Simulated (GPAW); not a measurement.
# zinc-blende (ZnTe)₁₋ₓ(CdTe)ₓ at x = 0.25: the Te K absorption edge, part 2 of 3

Aim: the Te K edge in zinc-blende (ZnTe)₁₋ₓ(CdTe)ₓ at x = 0.25, one member of a composition series.

GPAW 26.7.0; X-ray absorption from dipole matrix elements to empty bands, plane-wave PAW LDA.

So far. Step 3 (Ground state of the crystal): The mesh shows a gap of 0.75 eV. The excited electron is kept all the same, so that all members of the series, with or without a gap, are treated alike.

## 5. Spectrum with XCH, Te atom 2

The holes are 8.8 Å apart. In GPAW the data set carries the hole's charge, so charge=0 means a charged cell and charge=-1 a neutral one. The excited electron is kept in the cell, where it fills the lowest empty states and screens the hole. After the field has converged, empty bands are computed with the density fixed and the dipole matrix elements are summed.

The absorber has 3 Zn at 2.65 Å and 1 Cd at 2.78 Å (distorted tetrahedral).

Contents of xas.py:

```python
import numpy as np
from ase import Atoms
from ase.parallel import parprint, paropen
from gpaw import GPAW, PW, FermiDirac, Mixer, MixerDif, setup_paths
from gpaw.test import gen
setup_paths.insert(0, '.')
gen('Te', name='fch1s', xcname='LDA', corehole=(1, 0, 1), write_xml=True)
from gpaw.mpi import world
world.barrier()

atoms = Atoms('ZnTeCdTeZnTeZnTeZnTeZnTeZnTeCdTe',
    cell=[[0, 6.19825, 6.19825],
     [6.19825, 0, 6.19825],
     [6.19825, 6.19825, 0]],
    scaled_positions=[[0.9991887, 0.0012437, 0.001123],
     [0.1300372, 0.1314564, 0.1100148],
     [0.0014204, 0.9997034, 0.4981986],
     [0.1285339, 0.129246, 0.6299245],
     [0.0007192, 0.5022151, 0.9983129],
     [0.1248198, 0.6258872, 0.124691],
     [0.9996836, 0.4990515, 0.4988759],
     [0.1166139, 0.6140647, 0.6331271],
     [0.5000442, 0.9990728, 0.9986393],
     [0.6242408, 0.1238489, 0.1250421],
     [0.49842, 0.0016715, 0.4993172],
     [0.6155177, 0.1162344, 0.6333183],
     [0.499783, 0.4981747, 0.0016095],
     [0.6307168, 0.629468, 0.1102489],
     [0.5029669, 0.5024344, 0.4983814],
     [0.6297219, 0.6311229, 0.6304181]],
    pbc=True)
atoms.calc = calc = GPAW(legacy_gpaw=True, mode=PW(400, force_complex_dtype=True), xc='LDA', setups={1: 'fch1s'},
    kpts={'size': (3, 3, 3), 'gamma': True}, occupations=FermiDirac(0.04),
    charge=-1, mixer=Mixer(0.1, 5, 50), maxiter=150,
    convergence={'density': 0.0001, 'eigenstates': 1e-6}, txt='scf.txt')
energy = atoms.get_potential_energy() + calc.get_reference_energy()
ef = calc.get_fermi_level()
out = dict(energy=energy, fermi=ef, forces=atoms.get_forces().tolist())
parprint(f'all-electron energy {energy:.4f} eV, Fermi level {ef:.4f} eV')
ev = np.array([[calc.get_eigenvalues(k, s) for k in range(len(calc.get_ibz_k_points()))] for s in range(calc.get_number_of_spins())])
out['homo'], out['lumo'], out['counts'] = ev[ev < ef].max(), ev[ev > ef].min(), sorted(set((ev < ef).sum((0, 2)).tolist()))
out['filled'] = (ev[:, 0] < ef).sum(1).tolist()

from ase.units import Ha
from gpaw.xas import dipole_matrix_elements
nb = int(calc.get_number_of_electrons() / 2) + 242
top, nb = nb, nb + 8 + nb // 12
nscf = calc.fixed_density(kpts={'size': (3, 3, 3), 'gamma': True}, nbands=nb,
    convergence={'bands': top, 'eigenstates': 5e-3}, maxiter=60, txt='nscf.txt')
cell = atoms.cell.array
ops = [cell.T @ U.T @ np.linalg.inv(cell.T) for U in nscf.wfs.kd.symmetry.op_scc]
filled = [72]  # bands filled in the ground state, by spin
E = np.arange(-6, 30, 0.1)
fwhm = np.interp(E, [4, 25], [9.89, 9.89])
Y, X, zero, highest = 0, 0, 1e9, 1e9
for spin in range(nscf.get_number_of_spins()):
    wfs = nscf.wfs
    mine = wfs.bd.get_slice()  # this rank's bands
    A = dipole_matrix_elements(wfs.setups[1])
    eps = np.zeros((wfs.kd.nibzkpts, nb))
    d = np.zeros((3, A.shape[1], wfs.kd.nibzkpts, nb), complex)
    for kpt in wfs.kpt_u:
        if kpt.s == spin and 1 in kpt.P_ani:
            eps[kpt.k, mine] = kpt.eps_n * Ha
            d[:, :, kpt.k, mine] = (kpt.weight * wfs.nspins / 2) ** 0.5 * np.inner(A, kpt.P_ani[1])
    world.sum(eps)
    world.sum(d)
    T = np.einsum('amkn,bmkn->abkn', d, d.conj()).real
    T = sum(np.einsum('ai,ijkn,bj->abkn', R, T, R) for R in ops) / len(ops)
    empty = np.ones_like(eps, bool) & (np.arange(nb) >= filled[spin])
    zero, highest = min(zero, eps[empty].min()), min(highest, eps[:, top - 1].min())
    lines = [(eps, T, empty)] if spin == 0 else lines + [(eps, T, empty)]
for eps, T, empty in lines:
    f = np.einsum('aakn->akn', T).reshape(3, -1)
    x = eps.ravel() - zero
    w = np.interp(x, E, fwhm) / 2.35482
    g = np.exp(-0.5 * ((E[:, None] - x) / w) ** 2) / (w * (2 * np.pi) ** 0.5)
    Y = Y + (f * empty.ravel()) @ g.T
    X = X + (f * ~empty.ravel()) @ g.T
out.update(E=E.round(2).tolist(), xas=Y.tolist(), xes=X.tolist(), zero=zero, valid=highest - zero, nk=len(eps), nb=nb)
for i in range(0, len(E), 10):
    parprint(f'{E[i]:7.2f}', *(f'{v:10.3e}' for v in Y[:, i]))
import json
with paropen('out.json', 'w') as f:
    json.dump(out, f)
```

The run is started by

```
$ OMP_NUM_THREADS=1 mpirun -n 4 gpaw python xas.py
```

Numbers of over 12 decimals in the logs are rounded to 6 here.

What it wrote:

```text
Input parameters:
  charge: -1
  convergence: {density: 0.0001,
                eigenstates: 1e-06}
  kpts: {gamma: True,
         size: (3, 3, 3)}
  maxiter: 150
  mixer: {backend: pulay,
          beta: 0.1,
          method: separate,
          nmaxold: 5,
          weight: 50}
  mode: {ecut: 400.0,
         force_complex_dtype: True,
         name: pw}
  occupations: {fixmagmom: False,
                name: fermi-dirac,
                width: 0.04}
  setups: {1: fch1s}

Initialize ...

[... PAW data sets ...]

Reference energy: -2042014.142954  # eV

Spin-paired calculation

[... convergence settings ...]
Symmetries present (total): 1
  [... symmetry matrices ...]

27 k-points: 3 x 3 x 3 Monkhorst-Pack grid
14 k-points in the irreducible part of the Brillouin zone
       k-points in crystal coordinates                weights
   0:     0.00000000    0.00000000    0.00000000          1/27
   1:     0.00000000    0.00000000    0.33333333          2/27
   2:     0.00000000    0.33333333   -0.33333333          2/27
   3:     0.00000000    0.33333333    0.00000000          2/27
   4:     0.00000000    0.33333333    0.33333333          2/27
   5:     0.33333333   -0.33333333   -0.33333333          2/27
   6:     0.33333333   -0.33333333    0.00000000          2/27
   7:     0.33333333   -0.33333333    0.33333333          2/27
   8:     0.33333333    0.00000000   -0.33333333          2/27
   9:     0.33333333    0.00000000    0.00000000          2/27
          ...
  13:     0.33333333    0.33333333    0.33333333          2/27

Wave functions: Plane wave expansion
  Cutoff energy: 400.000 eV
  Number of coefficients (min, max): 8632, 8682
  Pulay-stress correction: 0.000000 eV/Ang^3 (de/decut=0.000000)
  Using FFTW library
  Wavefunction extrapolation:
    Improved wavefunction reuse through dual PAW basis

Occupation numbers: Fermi-Dirac:
  width: 0.0400  # eV

Eigensolver
   Davidson(niter=2)

Densities:
  Coarse grid: 42*42*42 grid
  Fine grid: 84*84*84 grid
  Total Charge: 0.000000

Density mixing:
  Method: separate
  Backend: pulay
  Linear mixing parameter: 0.1
  old densities: 5
  Width of damping distribution: 1.1
  Damping of long wavelength oscillations: 50

[... Hamiltonian set-up ...]
Number of atoms: 16
Number of atomic orbitals: 104
Number of bands in calculation: 91
Number of valence electrons: 145
Bands to converge: occupied

... initialized

Initializing position-dependent things.

Density initialized from atomic densities
Creating initial wave functions:
  91 bands from LCAO basis set

                           Zn             Zn

                              Te

                    Te
          Zn             Cd
                      Te
                Zn             Cd
             Te             Te
                 Zn              Zn
                  Te

                    Te
           Te

Atomic positions and initial magnetic moments

Positions:
   0 Zn     0.014669    6.200182    6.200930    ( 0.0000,  0.0000,  0.0000)
   1 Te     1.496699    1.487902    1.620803    ( 0.0000,  0.0000,  0.0000)
   2 Cd     9.284371    3.096763    6.205216    ( 0.0000,  0.0000,  0.0000)
   3 Te     4.705529    4.701115    1.597784    ( 0.0000,  0.0000,  0.0000)
   4 Zn     9.300648    6.192251    3.117313    ( 0.0000,  0.0000,  0.0000)
   5 Te     4.652271    1.546530    4.653070    ( 0.0000,  0.0000,  0.0000)
   6 Zn     6.185404    9.288446    9.289535    ( 0.0000,  0.0000,  0.0000)
[...]
13 Te     4.584950    4.592691    7.810940    ( 0.0000,  0.0000,  0.0000)
  14 Cd     6.203307    6.206607    6.231729    ( 0.0000,  0.0000,  0.0000)
  15 Te     7.819347    7.810663    7.815031    ( 0.0000,  0.0000,  0.0000)

Unit cell:
           periodic     x           y           z      points  spacing
  1. axis:    yes    0.000000    6.198250    6.198250    42     0.1704
  2. axis:    yes    6.198250    0.000000    6.198250    42     0.1704
  3. axis:    yes    6.198250    6.198250    0.000000    42     0.1704

  Lengths:   8.765649   8.765649   8.765649
  Angles:   60.000000  60.000000  60.000000

Effective grid spacing dv^(1/3) = 0.1859

iter:   1   -61.892202
iter:   2   -61.524391   -0.30  -1.31
iter:   3   -59.943910   -1.22  -1.35
iter:   4   -59.935556   -1.94  -1.55
iter:   5   -59.919869c  -2.19  -1.60
iter:   6   -59.854160   -2.62  -2.33
iter:   7   -59.849183c  -3.22  -2.52
iter:   8   -59.846677c  -3.84  -2.73
iter:   9   -59.846395c  -4.49  -3.02
iter:  10   -59.846038c  -4.94  -3.33
iter:  11   -59.846070c  -5.11  -3.43
iter:  12   -59.846022c  -5.59  -3.52
iter:  13   -59.846019c  -6.68c -3.81
iter:  14   -59.845994c  -5.89  -3.89
iter:  15   -59.845988c  -6.88c -4.38c

Converged after 15 iterations.

Dipole moment: (-42.502118, -42.622280, -39.831150) |e|*Ang

Energy contributions relative to reference atoms: (reference = -2042014.142954)

Kinetic:       +116.034354
Potential:     -106.075589
External:        +0.000000
XC:             -70.666887
Entropy (-ST):   -0.007940
Local:           +0.866103
SIC:             +0.000000
--------------------------
Free energy:    -59.849958
Extrapolated:   -59.845988

Showing only first 2 kpts
 Kpt  Band  Eigenvalues  Occupancy
  0    70      3.62141    2.00000
  0    71      3.63626    2.00000
  0    72      4.21657    2.00000
  0    73      5.07886    1.99725

  1    70      3.41487    2.00000
  1    71      3.43544    2.00000
  1    72      4.97086    1.99982
[...]
Fermi level: 5.34244

No gap
No difference between direct/indirect transitions

Forces in eV/Ang:
  0 Zn   -0.44387   -0.43666   -0.50576
  1 Te   -0.05676   -0.06411    0.06821
  2 Cd    0.42904    0.43370   -0.39313
  3 Te    0.02045    0.02050    0.09026
  4 Zn    0.49055   -0.36196    0.40364
  5 Te    0.00173    0.07696   -0.00473
  6 Zn   -0.01793   -0.07228   -0.02076
[...]
13 Te    0.00053   -0.00252   -0.07941
 14 Cd    0.02247    0.01452    0.04595
 15 Te   -0.00704    0.00106   -0.01326
Scalar-relativistic atomic LDA calculation for Te (Tellurium, Z=52)
Core hole in 1s state (1s occupation: 1.0)
750 radial gridpoints.
|------------------------------------------------|
|------------------------------------------------|
[... the atom generator's iteration count ...]

Energy contributions:
-------------------------
Kinetic:    +5831.321357
XC:          -153.513662
Potential: -11291.352197
-------------------------
Total:      -5613.544503

state      eigenvalue         ekin         rmax
-----------------------------------------------
1s^1.0 : -1185.210848  1493.397688        0.018
2s^2.0 :  -184.998891   318.100813        0.100
2p^6.0 :  -168.074627   302.795167        0.080
3s^2.0 :   -37.640471    92.789286        0.288
3p^6.0 :   -31.872313    86.742867        0.280
3d^10.0:   -22.685311    79.709545        0.231
4s^2.0 :    -6.878637    26.496093        0.685
4p^6.0 :    -5.026799    23.022209        0.715
4d^10.0:    -2.212504    16.857816        0.777
5s^2.0 :    -0.963070     4.683437        1.695
5p^4.0 :    -0.571806     3.187339        1.973
-----------------------------------------------
(units: Bohr and Hartree)

Generating PAW setup
Kinetic energy of the core from tauc = 5969.273166888061
Cutoffs:
rc(s)=2.230
rc(p)=2.260
rc(d)=2.340
rc(vbar)=2.160
rc(comp)=2.160
rc(nct)=2.340

Kinetic energy of the core states: 5809.205126
Charge: 1.0
Core electrons: 45.0
Valence electrons: 6.0
Pseudo-core charge: 1.309408
Shape function alpha=2.143
Pseudo-electron charge 8.249732
state    eigenvalue         norm
--------------------------------
5s(2) :    -0.963070     1.337789
*s    :     0.036930
5p(4) :    -0.571806     1.066187
*p    :     0.428194
*d    :     0.000000
--------------------------------

Diagonalizing with gridspacing h=0.050

state   all-electron     PAW
-------------------------------
5s:      -0.963070    -0.968339
5p:      -0.571806    -0.574561
*d:                   -0.150635
*f:                   -0.022715
-------------------------------
all-electron energy -2042073.9889 eV, Fermi level 5.3424 eV
[...]
27.00  1.157e-08  1.157e-08  1.158e-08
  28.00  1.137e-08  1.136e-08  1.140e-08
  29.00  1.109e-08  1.106e-08  1.113e-08
```

Run time: 6 min. Hardware: 4 MPI ranks of Intel Xeon Platinum 8259CL at 2.50GHz (Skylake/Cascade Lake), shared host; peak memory 0.81 GiB.

The Te K spectrum, Te atom 2, excited-electron core hole (neutral cell) (energy from the bottom of the conduction band, which holds the excited electron; intensity scaled to a mean of 1 over the first 20 eV):

```csv
E (eV),intensity
-2.0,0.35
-1.5,0.40
-1.0,0.46
-0.5,0.52
0.0,0.58
0.5,0.65
1.0,0.71
1.5,0.77
2.0,0.83
2.5,0.89
3.0,0.94
3.5,0.99
4.0,1.03
4.5,1.06
5.0,1.09
5.5,1.11
6.0,1.13
6.5,1.14
7.0,1.14
7.5,1.14
8.0,1.13
8.5,1.12
9.0,1.10
9.5,1.09
10.0,1.07
10.5,1.06
11.0,1.04
11.5,1.03
12.0,1.01
12.5,1.00
13.0,0.99
13.5,0.99
14.0,0.98
14.5,0.98
15.0,0.98
15.5,0.98
16.0,0.98
16.5,0.98
17.0,0.99
17.5,0.99
18.0,1.00
18.5,1.00
19.0,1.01
19.5,1.01
20.0,1.01
20.5,1.01
21.0,1.01
21.5,1.00
22.0,1.00
22.5,0.99
23.0,0.99
23.5,0.98
24.0,0.97
24.5,0.97
25.0,0.96
25.5,0.95
26.0,0.95
26.5,0.94
27.0,0.93
27.5,0.93
28.0,0.92
```

Main maxima below 22 eV (height): 7.0 eV (1.14) and 20.0 eV (1.01). A K edge sees empty p states on the absorber.

The energy difference (zero at 31877 eV) isn't read as a photon energy: for so heavy an absorber the terms left out (the hole's spin, the functional's error) amount to tens of eV or more.

## 6. Cell without a hole, the energy reference

The absorbing element, whose data set is made anew, changes for the next run, so it gets a reference energy of its own.

Contents of scf.py:

```python
import numpy as np
from ase import Atoms
from ase.parallel import parprint, paropen
from gpaw import GPAW, PW, FermiDirac, Mixer, MixerDif, setup_paths
from gpaw.test import gen
setup_paths.insert(0, '.')
gen('Zn', name='nch1s', xcname='LDA', corehole=(1, 0, 0), write_xml=True)
from gpaw.mpi import world
world.barrier()

atoms = Atoms('ZnTeCdTeZnTeZnTeZnTeZnTeZnTeCdTe',
    cell=[[0, 6.19825, 6.19825],
     [6.19825, 0, 6.19825],
     [6.19825, 6.19825, 0]],
    scaled_positions=[[0.9991887, 0.0012437, 0.001123],
     [0.1300372, 0.1314564, 0.1100148],
     [0.0014204, 0.9997034, 0.4981986],
     [0.1285339, 0.129246, 0.6299245],
     [0.0007192, 0.5022151, 0.9983129],
     [0.1248198, 0.6258872, 0.124691],
     [0.9996836, 0.4990515, 0.4988759],
     [0.1166139, 0.6140647, 0.6331271],
     [0.5000442, 0.9990728, 0.9986393],
     [0.6242408, 0.1238489, 0.1250421],
     [0.49842, 0.0016715, 0.4993172],
     [0.6155177, 0.1162344, 0.6333183],
     [0.499783, 0.4981747, 0.0016095],
     [0.6307168, 0.629468, 0.1102489],
     [0.5029669, 0.5024344, 0.4983814],
     [0.6297219, 0.6311229, 0.6304181]],
    pbc=True)
atoms.calc = calc = GPAW(legacy_gpaw=True, mode=PW(400, force_complex_dtype=True), xc='LDA', setups={0: 'nch1s'},
    kpts={'size': (3, 3, 3), 'gamma': True}, occupations=FermiDirac(0.02),
    charge=0, mixer=Mixer(0.1, 5, 50), maxiter=150,
    convergence={'density': 0.0001, 'eigenstates': 1e-6}, txt='scf.txt')
energy = atoms.get_potential_energy() + calc.get_reference_energy()
ef = calc.get_fermi_level()
out = dict(energy=energy, fermi=ef, forces=atoms.get_forces().tolist())
parprint(f'all-electron energy {energy:.4f} eV, Fermi level {ef:.4f} eV')
ev = np.array([[calc.get_eigenvalues(k, s) for k in range(len(calc.get_ibz_k_points()))] for s in range(calc.get_number_of_spins())])
out['homo'], out['lumo'], out['counts'] = ev[ev < ef].max(), ev[ev > ef].min(), sorted(set((ev < ef).sum((0, 2)).tolist()))
out['filled'] = (ev[:, 0] < ef).sum(1).tolist()
import json
with paropen('out.json', 'w') as f:
    json.dump(out, f)
```

The run is started by

```
$ OMP_NUM_THREADS=1 mpirun -n 4 gpaw python scf.py
```

What it wrote:

```text
Input parameters:
  convergence: {density: 0.0001,
                eigenstates: 1e-06}
  kpts: {gamma: True,
         size: (3, 3, 3)}
  maxiter: 150
  mixer: {backend: pulay,
          beta: 0.1,
          method: separate,
          nmaxold: 5,
          weight: 50}
  mode: {ecut: 400.0,
         force_complex_dtype: True,
         name: pw}
  occupations: {fixmagmom: False,
                name: fermi-dirac,
[...]
*s    :     0.771506
4p(0) :    -0.045217     1.008310
*p    :     0.954783
3d(10):    -0.383140     0.154691
*d    :     0.616860
--------------------------------

Diagonalizing with gridspacing h=0.050

state   all-electron     PAW
-------------------------------
4s:      -0.228494    -0.228671
4p:      -0.045217    -0.045275
3d:      -0.383140    -0.383726
*f:                    0.072913
-------------------------------
all-electron energy -2073950.8839 eV, Fermi level 4.0553 eV
[key lines of the parts left out:]
Converged after 15 iterations.
Dipole moment: (-41.565142, -41.676946, -38.975116) |e|*Ang
Free energy:    -51.571275
Fermi level: 4.05531
```

Run time: 98 s. Hardware: 4 MPI ranks; peak memory 0.41 GiB.

Reference energy: -2073950.884 eV with the cores included.

(Continued in part 3 of 3.)

[Banner, clock and machine lines of the logs are left out without a mark of their own.]

[Logs are printed without paths, hosts, clocks, repeated set-up lines and the standing remarks that a program may print on its own settings, such as how far it seeks lower states.]

[Hosts, paths, dates, database ids (printed as entryN), source tags and the programs' standing remarks are cut or masked in the printed files.]

[Lists of maxima count a maximum above −3 eV only where it reaches 4 % of the highest in the window and stands out from its surroundings by 2 % of it (1.5 % where it reaches 55 %); shoulders and weaker maxima are passed over, and of the rest the first, up to two pre-edge ones and the few strongest are named.]
